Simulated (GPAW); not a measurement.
# 2H-TaSeTe monolayer: dipole along the normal against field, fitted and tested on a withheld row

System: 2H-TaSeTe monolayer, 1 Te, 1 Ta and 1 Se in the cell. Cell as run: a = 3.588, b = 3.588, c = 21.495 Å, angles 90.0, 90.0, 120.0°, 3 atoms. From the study “Screening of a field by 2H-TaSeTe monolayer”.

Method: GPAW, PAW setups; layer in a repeated cell with vacuum, relaxation of atoms and in-plane cell; induced dipole against applied field (GPAW 26.7.0). Settings shared by all rows: cutoff 400 eV. The relaxation of atoms and cell ran in a fully periodic cell without the dipole layer, so the atoms of this polar layer felt a small spurious field. The cell holds an odd number of electrons, so without spin polarisation it must come out metallic and without a moment, whatever its true state. The layer's cell and atoms come from the relaxation; spin-orbit coupling and temperature are left out.

The table, with one value held back:

```
field (V/Å)  dipole along the normal (e·Å)
       -0.2                        -0.0875
       -0.1                              ?
      -0.05                        -0.0329
          0                        -0.0150
       0.05                         0.0034
        0.1                         0.0216
        0.2                         0.0580
        0.3                         0.0945
```

**Question.** Fit the rows given and predict the dipole along the normal at field = -0.1 V/Å.

**Law.** In a weak field the induced dipole is proportional to the field, so the points should lie on a straight line whose intercept is the permanent dipole. In symbols, p = c0 + c1 F, with dipole along the normal in e·Å.

**Fit.** Least squares on 7 rows: the means are 0.0571429 for F and 0.00601429 for the value; the sums about the means are Sxx = 0.162143 and Sxy = 0.0590193. So c1 = Sxy/Sxx = 0.363996 and c0 = 0.00601429 − c1 × 0.0571429 = -0.014785.

| field (V/Å) | computed | fit | computed − fit |
| --- | --- | --- | --- |
| -0.2 | -0.0875 | -0.08758 | 0.00008 |
| -0.05 | -0.0329 | -0.03298 | 0.00008 |
| 0 | -0.0150 | -0.01478 | -0.00021 |
| 0.05 | 0.0034 | 0.00341 | -0.00001 |
| 0.1 | 0.0216 | 0.02161 | -0.00001 |
| 0.2 | 0.0580 | 0.05801 | -0.00001 |
| 0.3 | 0.0945 | 0.09441 | 0.00009 |

The slope, 0.364 e Å²/V, is the response of the cell; times 14.40 eV Å it is a polarisability volume α of 5.24 Å³. Over the cell's area of 11.15 Å², 4πα/A = 5.91 Å, which in a slab model is d (1 − 1/ε).

**Prediction.** At field = -0.1 V/Å the law predicts -0.05118 e·Å. The computed value is -0.0511 e·Å, 0.00008 above the prediction (0.2 % of it). The row lies between fitted rows, so this is an interpolation. The miss is about equal to the rms residual of the fit, 0.00010.

Wall times in the study that this comes from, which may hold more runs than are used here (GPAW, whole script, PBE, TaTeSe, 3 atoms, k-mesh 9×9, cutoff 400 eV): 8 runs, 32 s to 2 min each, on 1 thread of Arm Neoverse V1, shared host.

[Logs are printed without paths, hosts, clocks, repeated set-up lines and the standing remarks that a program may print on its own settings, such as how far it seeks lower states.]

[Hosts, paths, dates, database ids (printed as entryN), source tags and the programs' standing remarks are cut or masked in the printed files.]
